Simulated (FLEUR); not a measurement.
**1 ML Fe on W(001), 2 substrate layers: a list in the functional**

Aim: see how far the moments and order energies of 1 ML Fe on W(001), 2 substrate layers move with the functional, and what each set costs.

Method: several functionals; all-electron FLAPW film, Dirac cores, scalar-relativistic bands, in FLEUR MaX-R8.1.

### Step 1. The structure

The cell holds 3 atoms: 2 W and 1 Fe. Cell: a = 3.165 Å, b = 3.165 Å, c = 16.965 Å, α = 90.0°, β = 90.0°, γ = 90.0°. Pseudomorphic film on a typed substrate lattice, hard-sphere layer spacings, unrelaxed. Vacuum lies along c.

### Step 2. Set 1 (LDA (VWN)), start ferro +

Each set takes another functional on the same cell and mesh.

inpgen writes inp.xml from crystal.txt; cutoffs, mixing, functional, smearing and local orbitals are then set in the file. The k list default-1 (kpts.xml, not shown) is a Γ-centred 8×8×1 mesh; where the ranks do not divide the number of points, some are split in two of half the weight.

inp.xml

```
<?xml version="1.0" encoding="UTF-8" standalone="no"?>
<fleurInput fleurInputVersion="0.39">
   <comment>
      FeW2
   </comment>
   <calculationSetup>
      <cutoffs Kmax="3.6" Gmax="10.8" GmaxXC="10.8" numbands="0"/>
      <scfLoop itmax="120" minDistance="0.00002" maxIterBroyd="15" imix="Anderson" alpha="0.03" precondParam="0.0" spinf="2.0" sdNocoIR="T"/>
      <coreElectrons ctail="T" frcor="F" kcrel="0" coretail_lmax="0"/>
      <xcFunctional name="vwn" relativisticCorrections="F"/>
      <magnetism jspins="2"/>
      <soc l_soc="F" theta="0.0" phi="0.0" spav="F"/>
      <expertModes spex="0" secvar="F"/>
      <geometryOptimization l_f="F" forcealpha="1.0" forcemix="BFGS" epsdisp="0.00001" epsforce="0.00001"/>
      <ldaU l_linMix="F" mixParam="0.05" spinf="1.0"/>
   </calculationSetup>
   <cell>
      <bzIntegration valenceElectrons="44.0" mode="hist" fermiSmearingEnergy="0.00183747">
         <kPointListSelection listName="default-1"/>
         <xi:include xmlns:xi="http://www.w3.org/2001/XInclude" href="kpts.xml"> </xi:include>
      </bzIntegration>
      <xi:include xmlns:xi="http://www.w3.org/2001/XInclude" href="sym.xml"> </xi:include>
      <filmLattice scale="1.0" dVac="11.12" dTilda="13.62">
         <bravaisMatrixFilm>
            <row-1>    5.9803973692603734     0.0000000000000000</row-1>
            <row-2>    0.0000000000000000     5.9803973692603734</row-2>
         </bravaisMatrixFilm>
         <vacuumEnergyParameters vacuum="1" spinUp="-.25" spinDown="-.25"/>
         <vacuumEnergyParameters vacuum="2" spinUp="-.25" spinDown="-.25"/>
      </filmLattice>
   </cell>
   <atomSpecies>
      <species name="Tungsten (W)" element="W" atomicNumber="74">
         <mtSphere radius="2.36" gridPoints="781" logIncrement="0.017"/>
         <atomicCutoffs lmax="8" lnonsphr="6"/>
         <electronConfig flipSpins="F">
            <coreConfig>(1s1/2) (2s1/2) (2p1/2) (2p3/2) (3s1/2) (3p1/2) (3p3/2) (4s1/2) (3d3/2) (3d5/2) (4p1/2) (4p3/2) (4d3/2) (4d5/2) (4f5/2) (4f7/2)</coreConfig>
            <valenceConfig>(5s1/2) (5p1/2) (5p3/2) (6s1/2) (5d3/2) (5d5/2)</valenceConfig>
            <stateOccupation state="(5d3/2)" spinUp="0.800000" spinDown="0.800000"/>
            <stateOccupation state="(5d5/2)" spinUp="1.200000" spinDown="1.200000"/>
         </electronConfig>
         <energyParameters s="6" p="6" d="5" f="5"/>
         <lo type="SCLO" l="0" n="5" eDeriv="0"/>
         <lo type="SCLO" l="1" n="5" eDeriv="0"/>
      </species>
      <species name="Iron (Fe) 2.800" element="Fe" atomicNumber="26">
         <mtSphere radius="2.36" gridPoints="781" logIncrement="0.016"/>
         <atomicCutoffs lmax="8" lnonsphr="6"/>
         <electronConfig flipSpins="F">
            <coreConfig>(1s1/2) (2s1/2) (2p1/2) (2p3/2)</coreConfig>
            <valenceConfig>(3s1/2) (3p1/2) (3p3/2) (4s1/2) (3d3/2) (3d5/2)</valenceConfig>
            <stateOccupation state="(3d3/2)" spinUp="1.4" spinDown="1.0"/>
            <stateOccupation state="(3d5/2)" spinUp="3.0" spinDown="0.6"/>
         </electronConfig>
         <energyParameters s="4" p="4" d="3" f="4"/>
         <lo type="SCLO" l="0" n="3" eDeriv="0"/>
         <lo type="SCLO" l="1" n="3" eDeriv="0"/>
      </species>
   </atomSpecies>
   <atomGroups>
      <atomGroup species="Tungsten (W)">
         <filmPos label="                   1">.0000000000 .0000000000 -2.8012962318</filmPos>
         <force calculate="T" relaxXYZ="TTT"/>
      </atomGroup>
      <atomGroup species="Tungsten (W)">
         <filmPos label="                   2">1.000/2.000 1.000/2.000 .1888903342</filmPos>
         <force calculate="T" relaxXYZ="TTT"/>
      </atomGroup>
      <atomGroup species="Iron (Fe) 2.800">
         <filmPos label="                   3">.0000000000 .0000000000 2.8012962318</filmPos>
         <force calculate="T" relaxXYZ="TTT"/>
      </atomGroup>
   </atomGroups>
   <output dos="F" band="F" slice="F">
      <bandDOS minEnergy="-.5*Htr" maxEnergy="0.5*Htr" sigma="0.015" storeEVData="T"/>
      <plotting iplot="0" polar="F">
         <plot TwoD="T" vec1="  1.0  0.0  0.0" vec2="  0.0  1.0  0.0" vec3="  0.0  0.0  1.0" zero="  0.0  0.0 -0.5" file="plot"/>
      </plotting>
      <moessbauerParams electricFieldGradient="F" isomerShift="F" coreHyperfine="F" valenceHyperfine="F"/>
   </output>
</fleurInput>
```

crystal.txt

```
FeW2
&input film=T cartesian=F /
3.16469000000  0.00000000000  0.00000000000
0.00000000000  3.16469000000  0.00000000000
0.00000000000  0.00000000000  1.00000000000
1.8897261246
1.0 1.0 1.0

3
74 0.00000000000  0.00000000000  -2.80129623184
74 0.50000000000  0.50000000000  0.18889033415
26 0.00000000000  0.00000000000  2.80129623184 : 2.800

&kpt div1=8 div2=8 div3=1 gamma=T /
```

Run with:

```bash
$ OMP_NUM_THREADS=1 inpgen -f crystal.txt > inpgen.log  # inp.xml is then edited as shown
$ OMP_NUM_THREADS=1 mpirun -n 4 fleur_MPI > fleur.log
```

The program printed:

```text
Welcome to FLEUR        (www.flapw.de)
      MaX-Release 8.1          (www.max-centre.eu)

 ========== k-point set info ==========
 Selected k-point list: default-1
 k-point list type: mesh
 0 x 0 x 0
 Number of k points: 16

 ------------Calculation Setup---------------------------
 Number of MPI-tasks      :            4
 Number of PE/node        :            4
 Number of OMP-threads    :            1
 k-points in parallel     :            4
 pe's per k-point         :            1
 No of k-point loops      :            4
 Eigenvalue solver        :       lapack
 Number of basis functions:          415
 Approximate size of matrices (H+S) per k-point:         0.005 GB
 --------------------------------------------------------
 Iteration:     1   Distance:      14.86538227 me/bohr^3
 Iteration:     2   Distance:      13.72352559 me/bohr^3
 Iteration:     3   Distance:      12.83642321 me/bohr^3
 Iteration:     4   Distance:      11.98508655 me/bohr^3
 Iteration:     5   Distance:       9.64441215 me/bohr^3
 Iteration:     6   Distance:       7.76970428 me/bohr^3
 Iteration:     7   Distance:       7.34761671 me/bohr^3
 Iteration:     8   Distance:       4.28850963 me/bohr^3
 Iteration:     9   Distance:       3.57263832 me/bohr^3
 Iteration:    10   Distance:       1.91502072 me/bohr^3
[... 28 iterations left out ...]
 Iteration:    39   Distance:       0.00017788 me/bohr^3
 Iteration:    40   Distance:       0.00013169 me/bohr^3
 Iteration:    41   Distance:       0.00008021 me/bohr^3
 Iteration:    42   Distance:       0.00003570 me/bohr^3
 Iteration:    43   Distance:       0.00002987 me/bohr^3
 Iteration:    44   Distance:       0.00002775 me/bohr^3
 Iteration:    45   Distance:       0.00003709 me/bohr^3
 Iteration:    46   Distance:       0.00003721 me/bohr^3
 Iteration:    47   Distance:       0.00002369 me/bohr^3
 Iteration:    48   Distance:       0.00001075 me/bohr^3

 ********************************************************************
 Run finished successfully
 Stop message:
   all done
 ********************************************************************

--- out.xml (last complete iteration) ---
<iteration numberForCurrentRun="   48" overallNumber="   48">
         [... left out ...]
         <bandgap value="0.0185630465" units="eV"/>
         <sumValenceSingleParticleEnergies value="-54.5812920361" units="Htr"/>
         <FermiEnergy value="-0.1622317571" units="Htr"/>
         <valenceDensity>
            <mtCharges spin="1">
               <mtCharge atomType="1" total="5.8512782" s="1.1659613" p="3.0147854" d="1.6587655" f="0.0098936"/>
               <mtCharge atomType="2" total="5.6472917" s="1.1620729" p="3.0605156" d="1.4027816" f="0.0181462"/>
               <mtCharge atomType="3" total="8.6326753" s="1.2221782" p="3.1336191" d="4.2672167" f="0.0075618"/>
            </mtCharges>
            <mtCharges spin="2">
               <mtCharge atomType="1" total="5.5544937" s="1.1563223" p="3.0127481" d="1.3737818" f="0.0097621"/>
               <mtCharge atomType="2" total="5.8123233" s="1.1685759" p="3.0638617" d="1.5614740" f="0.0155828"/>
               <mtCharge atomType="3" total="6.2260735" s="1.1875689" p="3.1207870" d="1.9066022" f="0.0088562"/>
            </mtCharges>
            <spinDependentCharge spin="1" total="23.3543530" interstitial="3.0428447" mtSpheres="20.1312452" vacuum1="0.0724989" vacuum2="0.1077643"/>
            <spinDependentCharge spin="2" total="20.6456472" interstitial="2.9255370" mtSpheres="17.5928906" vacuum1="0.0316919" vacuum2="0.0955278"/>
            <totalCharge value="44.0000002550"/>
         </valenceDensity>
         [... left out ...]
         <magneticMomentsInMTSpheres units="muBohr">
            <globalMagMoment atomType="1" vec="0.00000   0.00000   0.29671"/>
            <localMagMoment atomType="1" vec="0.00000   0.00000   0.29671"/>
            <globalMagMoment atomType="2" vec="0.00000   0.00000  -0.16499"/>
            <localMagMoment atomType="2" vec="0.00000   0.00000  -0.16499"/>
            <globalMagMoment atomType="3" vec="0.00000   0.00000   2.40660"/>
            <localMagMoment atomType="3" vec="0.00000   0.00000   2.40660"/>
         </magneticMomentsInMTSpheres>
         [... left out ...]
         <totalEnergy value="   -33583.9137383523" units="Htr">
            <sumOfEigenvalues value="   -20612.2574690169">
               <coreElectrons value="-20557.6761769808"/>
               <valenceElectrons value="-54.5812920361"/>
            </sumOfEigenvalues>
            <densityCoulombPotentialIntegral value="-57391.0375616571"/>
            <densityEffectivePotentialIntegral value="-58300.4789889551"/>
            <chargeDenXCDenIntegral value="-685.3025238228"/>
            <FockExchangeEnergyValence value="0.0000000000"/>
            <FockExchangeEnergyCore value="0.0000000000"/>
         [... left out ...]
            <tkbTimesEntropy value="0.0015544665"/>
            <freeEnergy value="-33583.9152928188"/>
            <extrapolationTo0K value="-33583.9145155856"/>
         </totalEnergy>
         <densityConvergence units="me/bohr^3">
            <chargeDensity spin="1" distance="0.0000033124"/>
            <chargeDensity spin="2" distance="0.0000097011"/>
            <overallChargeDensity distance="0.0000107521"/>
            <spinDensity distance="0.0000097242"/>
         </densityConvergence>
      </iteration>
```

Run time: 58 s. Hardware: 4 MPI ranks of Arm Neoverse V2, shared host; peak memory 0.3 GiB; 3.9 min of CPU time.

Spin moment in the muffin-tin sphere by atom:

```csv
atom,spin moment in the muffin-tin sphere (μB)
W1,0.30
W2,-0.17
Fe3,2.41
```

Read from the output:

- free energy: -913864.8907 eV
- program's band gap on this mesh (in a metal only a level spacing): 0.01856 eV
- magnetization: 2.709 μB
- final state: ferromagnetic, with opposed induced moments

After 48 cycles the largest moment stands at 2.41 μB.

### Step 3. Set 1 (LDA (VWN)), start antiferro q=(1/2,1/2,0) +-

The second start gives the energy difference between the two end states, the quantity that is followed from set to set. Its q is in fractions of the primitive cell's reciprocal vectors.

The k list default-1 (kpts.xml, not shown) is a Γ-centred 4×8×1 mesh.

inp.xml, as its differences from that of step 2:

```diff
@@ -17,3 +17,3 @@
    <cell>
-      <bzIntegration valenceElectrons="44.0" mode="hist" fermiSmearingEnergy="0.00183747">
+      <bzIntegration valenceElectrons="88.0" mode="hist" fermiSmearingEnergy="0.00183747">
          <kPointListSelection listName="default-1"/>
@@ -24,4 +24,4 @@
          <bravaisMatrixFilm>
-            <row-1>    5.9803973692603734     0.0000000000000000</row-1>
-            <row-2>    0.0000000000000000     5.9803973692603734</row-2>
+            <row-1>   11.9607947385207467     0.0000000000000000</row-1>
+            <row-2>    5.9803973692603734     5.9803973692603734</row-2>
          </bravaisMatrixFilm>
@@ -58,2 +58,15 @@
       </species>
+      <species name="Iron (Fe) -2.800" element="Fe" atomicNumber="26">
+         <mtSphere radius="2.36" gridPoints="781" logIncrement="0.016"/>
+         <atomicCutoffs lmax="8" lnonsphr="6"/>
+         <electronConfig flipSpins="F">
+            <coreConfig>(1s1/2) (2s1/2) (2p1/2) (2p3/2)</coreConfig>
+            <valenceConfig>(3s1/2) (3p1/2) (3p3/2) (4s1/2) (3d3/2) (3d5/2)</valenceConfig>
+            <stateOccupation state="(3d3/2)" spinUp="1.0" spinDown="1.4"/>
+            <stateOccupation state="(3d5/2)" spinUp="0.6" spinDown="3.0"/>
+         </electronConfig>
+         <energyParameters s="4" p="4" d="3" f="4"/>
+         <lo type="SCLO" l="0" n="3" eDeriv="0"/>
+         <lo type="SCLO" l="1" n="3" eDeriv="0"/>
+      </species>
    </atomSpecies>
@@ -65,3 +78,8 @@
       <atomGroup species="Tungsten (W)">
-         <filmPos label="                   2">1.000/2.000 1.000/2.000 .1888903342</filmPos>
+         <filmPos label="                   2">1.000/2.000 .0000000000 -2.8012962318</filmPos>
+         <force calculate="T" relaxXYZ="TTT"/>
+      </atomGroup>
+      <atomGroup species="Tungsten (W)">
+         <filmPos label="                   3">.0000000000 1.000/2.000 .1888903342</filmPos>
+         <filmPos label="                   4">1.000/2.000 1.000/2.000 .1888903342</filmPos>
          <force calculate="T" relaxXYZ="TTT"/>
@@ -69,3 +87,7 @@
       <atomGroup species="Iron (Fe) 2.800">
-         <filmPos label="                   3">.0000000000 .0000000000 2.8012962318</filmPos>
+         <filmPos label="                   5">.0000000000 .0000000000 2.8012962318</filmPos>
+         <force calculate="T" relaxXYZ="TTT"/>
+      </atomGroup>
+      <atomGroup species="Iron (Fe) -2.800">
+         <filmPos label="                   6">1.000/2.000 .0000000000 2.8012962318</filmPos>
          <force calculate="T" relaxXYZ="TTT"/>
```

crystal.txt

```
FeW2
&input film=T cartesian=F /
6.32938000000  0.00000000000  0.00000000000
3.16469000000  3.16469000000  0.00000000000
0.00000000000  0.00000000000  1.00000000000
1.8897261246
1.0 1.0 1.0

6
74 0.00000000000  0.00000000000  -2.80129623184
74 0.50000000000  0.00000000000  -2.80129623184
74 0.00000000000  0.50000000000  0.18889033415
74 0.50000000000  0.50000000000  0.18889033415
26 0.00000000000  0.00000000000  2.80129623184 : 2.800
26 0.50000000000  0.00000000000  2.80129623184 : -2.800

&kpt div1=4 div2=8 div3=1 gamma=T /
```

The program printed:

```text
[banner, memory and clock lines left out]
Welcome to FLEUR        (www.flapw.de)
      MaX-Release 8.1          (www.max-centre.eu)

 ========== k-point set info ==========
 Selected k-point list: default-1
 k-point list type: mesh
 0 x 0 x 0
 Number of k points: 16

 [... set-up left out ...]
 Iteration:     1   Distance:      14.77200447 me/bohr^3
 Iteration:     2   Distance:      13.67223649 me/bohr^3
 Iteration:     3   Distance:      12.48340225 me/bohr^3
 Iteration:     4   Distance:      10.04128462 me/bohr^3
 Iteration:     5   Distance:       7.82333776 me/bohr^3
 Iteration:     6   Distance:       6.60491887 me/bohr^3
 Iteration:     7   Distance:       4.71990343 me/bohr^3
 Iteration:     8   Distance:       3.04636020 me/bohr^3
[... lines left out ...]
[... 21 iterations left out ...]
[... lines left out ...]
 Iteration:    36   Distance:       0.00019186 me/bohr^3
 Iteration:    37   Distance:       0.00006327 me/bohr^3
 Iteration:    38   Distance:       0.00006175 me/bohr^3
 Iteration:    39   Distance:       0.00005072 me/bohr^3
 Iteration:    40   Distance:       0.00003986 me/bohr^3
 Iteration:    41   Distance:       0.00000884 me/bohr^3

 ********************************************************************
 Run finished successfully
 Stop message:
   all done
 ********************************************************************

--- out.xml (last complete iteration) ---
<iteration numberForCurrentRun="   41" overallNumber="   41">
         [... left out ...]
         <bandgap value="0.0000000000" units="eV"/>
         <sumValenceSingleParticleEnergies value="-109.1501303111" units="Htr"/>
         <FermiEnergy value="-0.1651599925" units="Htr"/>
         [... left out ...]
         <magneticMomentsInMTSpheres units="muBohr">
            <globalMagMoment atomType="1" vec="0.00000   0.00000   0.38343"/>
            <globalMagMoment atomType="2" vec="0.00000   0.00000  -0.38343"/>
            <globalMagMoment atomType="3" vec="0.00000   0.00000   0.00000"/>
            <globalMagMoment atomType="4" vec="0.00000   0.00000   2.65228"/>
            <globalMagMoment atomType="5" vec="0.00000   0.00000  -2.65228"/>
         </magneticMomentsInMTSpheres>
         [... left out ...]
         <totalEnergy value="   -67167.8390188854" units="Htr">
            <sumOfEigenvalues value="   -41224.1175129178">
               <coreElectrons value="-41114.9673826067"/>
               <valenceElectrons value="-109.1501303111"/>
            </sumOfEigenvalues>
         [... left out ...]
            <freeEnergy value="-67167.8413458756"/>
            <extrapolationTo0K value="-67167.8401823805"/>
         </totalEnergy>
         <densityConvergence units="me/bohr^3">
            <chargeDensity spin="1" distance="0.0000054665"/>
            <chargeDensity spin="2" distance="0.0000054493"/>
            <overallChargeDensity distance="0.0000064104"/>
            <spinDensity distance="0.0000088353"/>
         </densityConvergence>
      </iteration>
```

Run time: 4.2 min. Hardware: 4 MPI ranks; peak memory 0.67 GiB.

Spin moment in the muffin-tin sphere by atom:

```csv
atom,spin moment in the muffin-tin sphere (μB)
W1,0.38
W2,-0.38
W3,0.00
W4,0.00
Fe5,2.65
Fe6,-2.65
```

Read from the output:

```yaml
free_energy: -1827730.0742 eV
program_s_band_gap_on_this_mesh_in_a_metal_only_a_level_spacing: 0 eV
magnetization: 0 μB
final_state: antiferromagnetic
```

This start lies -146.4 meV a seeded atom from the first; its largest moment is 2.65 μB.

(Continued in part 2 of 5.)

[Logs and program files are shortened in this print: banners, set-up blocks, solver, clock and traceback lines can be left out without a mark of their own.]

[Logs are printed without paths, hosts, clocks, repeated set-up lines and the standing remarks that a program may print on its own settings, such as how far it seeks lower states.]

[Hosts, paths, dates, database ids (printed as entryN), source tags and the programs' standing remarks are cut or masked in the printed files.]

[Where a cell is said to come from a database of computed structures, the database is the Materials Project.]
